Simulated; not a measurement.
Entries from a set of simulations; values are calculated unless marked as measured. Some values are withheld and marked by numbers in brackets.

```cif
data_srbebrn
_symmetry_space_group_name_H-M 'R3m:H'
_symmetry_Int_Tables_number 160
_cell_length_a 3.3761
_cell_length_b 3.3761
_cell_length_c 19.8095
_cell_angle_alpha 90.000
_cell_angle_beta 90.000
_cell_angle_gamma 120.000
_cell_volume 195.54
loop_
_atom_site_label
_atom_site_type_symbol
_atom_site_symmetry_multiplicity
_atom_site_Wyckoff_symbol
_atom_site_fract_x
_atom_site_fract_y
_atom_site_fract_z
_atom_site_occupancy
Sr1 Sr 3 a 0.66667 0.33333 0.10722 1
Be1 Be 3 a 0.00000 0.00000 0.21479 1
Br1 Br 3 a 0.66667 0.33333 0.32486 1
N1 N 3 a 0.33333 0.66667 0.18646 1
_calc_subject 'SrBeBrN (built on the sites of a database entry of Sr2BrN): phonons and vibrational spectra'
_calc_method 'DFT PBEsol, scalar-relativistic, plane waves, PAW'
_calc_program 'unnamed code'
_calc_settings_of_one_run 'cutoff 420 eV, 9×9×9 k-mesh, 3×3×3 q-mesh, fixed occupations'
_calc_cost '2 runs, 9.7 min in all on 8 threads of Arm Neoverse V2, shared host (the runs of this entry)'
_calc_notes 'The structure was built from a prototype and need not be the compound’s stable phase. The program’s warnings: phonon interpolation lacks quadrupole term and vibrations at or below zero. The program warns that the interpolation holds no quadrupole term, so branches close to Γ can be off in this crystal. The starting cell was built on a prototype and not taken from a measurement, so the phase need not exist. Averaged over orientations, the strongest Raman line at 532 nm and 300 K is at 49 cm⁻¹, among the modes without the field; their longitudinal partners can be Raman active too. The tensors are the static, non-resonant ones, while 532 nm light (2.33 eV) lies above the computed gap. These are harmonic frequencies at zero temperature: anharmonic shifts, linewidths and thermal expansion are left out.'
_calc_space_group_within_0p01_a 'R3m'
_calc_volume_per_atom '16.3 Å³'
_calc_gap_on_the_k_mesh '1.72 eV'
_calc_highest_optical_mode_at_the_zone_centre_no_lo_to_term '[1]'
_calc_top_of_the_zone_centre_spectrum_with_the_field '653 cm⁻¹'
_calc_lowest_optical_zone_centre_mode '48.8 cm⁻¹'
_calc_mean_high_frequency_dielectric_constant '6.30'
_calc_mean_static_dielectric_constant '75.5'
_calc_largest_born_charge_third_of_the_trace '-2.92 e'
_calc_lowest_mode_on_the_q_mesh_acoustic_modes_at_gamma_apart '-256 cm⁻¹'
_calc_highest_frequency_on_the_path_or_at_a_solved_wavevector '654 cm⁻¹'
_calc_imaginary_modes_on_the_3x3x3_q_mesh 'yes'
```

Q: Give the missing entries.

[1] highest optical mode at the zone centre (no LO-TO term) (SrBeBrN (built on the sites of a database entry of Sr2BrN)): 577 cm⁻¹. Without the field, the optical modes at Γ span 49 to 577 cm⁻¹.

[Logs are printed without paths, hosts, clocks, repeated set-up lines and the standing remarks that a program may print on its own settings, such as how far it seeks lower states.]

[Hosts, paths, dates, database ids (printed as entryN), source tags and the programs' standing remarks are cut or masked in the printed files.]
